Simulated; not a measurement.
## H-type MoSSe bilayer (3R stacking): dipole of the cell against applied field, fitted and tested on a withheld row

System: H-type MoSSe bilayer (3R stacking), 2 Se, 2 Mo and 2 S in the cell. Cell as run: a = 3.216, b = 3.216, c = 27.402 Å, angles 90.0, 90.0, 120.0°, 6 atoms. From the study “H-type MoSSe bilayer (3R stacking) in a perpendicular field”.

Method: plane-wave DFT, PBE-D3(BJ), built-in PAW; response to a field along the normal, atoms held. The program's warnings: xc potential rough in thin density. Semilocal functionals give gaps that are too small, and excitons are not included. Spin-orbit coupling is left out, which matters for the bands of elements this heavy.

Results; the value marked ? is withheld:

```
applied field (V/Å)  dipole of the cell (e·Å)
               -0.4                   -0.2788
               -0.3                   -0.2254
               -0.2                   -0.1720
               -0.1                   -0.1186
              -0.05                   -0.0919
                  0                   -0.0652
               0.05                   -0.0385
                0.1                   -0.0118
                0.2                    0.0417
                0.3                    0.0953
                0.4                         ?
```

Q: Fit the rows given and predict the dipole of the cell at applied field = 0.4 V/Å.

**Law.** In a weak field the induced dipole is proportional to the field, so the points should lie on a straight line whose intercept is the permanent dipole. In symbols, p = c0 + c1 F, with dipole of the cell in e·Å.

**Fit.** Least squares on 10 rows: the means are -0.04 for F and -0.08652 for the value; the sums about the means are Sxx = 0.429 and Sxy = 0.229212. So c1 = Sxy/Sxx = 0.534294 and c0 = -0.08652 − c1 × (-0.04) = -0.065148.

```
applied field (V/Å)  computed       fit  computed − fit
               -0.4   -0.2788  -0.27887         0.00007
               -0.3   -0.2254  -0.22544         0.00004
               -0.2   -0.1720  -0.17201         0.00001
               -0.1   -0.1186  -0.11858        -0.00002
              -0.05   -0.0919  -0.09186        -0.00004
                  0   -0.0652  -0.06515        -0.00005
               0.05   -0.0385  -0.03843        -0.00007
                0.1   -0.0118  -0.01172        -0.00008
                0.2    0.0417   0.04171        -0.00001
                0.3    0.0953   0.09514         0.00016
```

The slope, 0.534 e Å²/V, is the response of the cell; times 14.40 eV Å it is a polarisability volume α of 7.69 Å³. Over the cell's area of 8.959 Å², 4πα/A = 10.8 Å, which in a slab model is d (1 − 1/ε).

**Prediction.** At applied field = 0.4 V/Å the law predicts 0.14857 e·Å. The computed value is 0.1490 e·Å, 0.00043 above the prediction (0.3 % of it). The row lies beyond the fitted rows, so this is an extrapolation. The miss is 6.3 times the rms residual of the fit, 0.00007.

Measured cost of this study's runs, whether or not they are used above (PBE-D3(BJ), MoSeS, 6 atoms, k-mesh 18×18×1, cutoff 420 eV), all on 4 threads of Arm Neoverse V1, shared host:

| run | runs | wall time |
| --- | --- | --- |
| SCF, bands and DOS | 1 | 21 s |
| SCF and bands | 10 | 21 to 23 s each |

[Logs are printed without paths, hosts, clocks, repeated set-up lines and the standing remarks that a program may print on its own settings, such as how far it seeks lower states.]

[Hosts, paths, dates, database ids (printed as entryN), source tags and the programs' standing remarks are cut or masked in the printed files.]

[Maps of the electrostatic potential energy from the program leave out the sawtooth potential of an applied field or a dipole correction, so their vacuum need not be flat; planar profiles and work functions include it.]
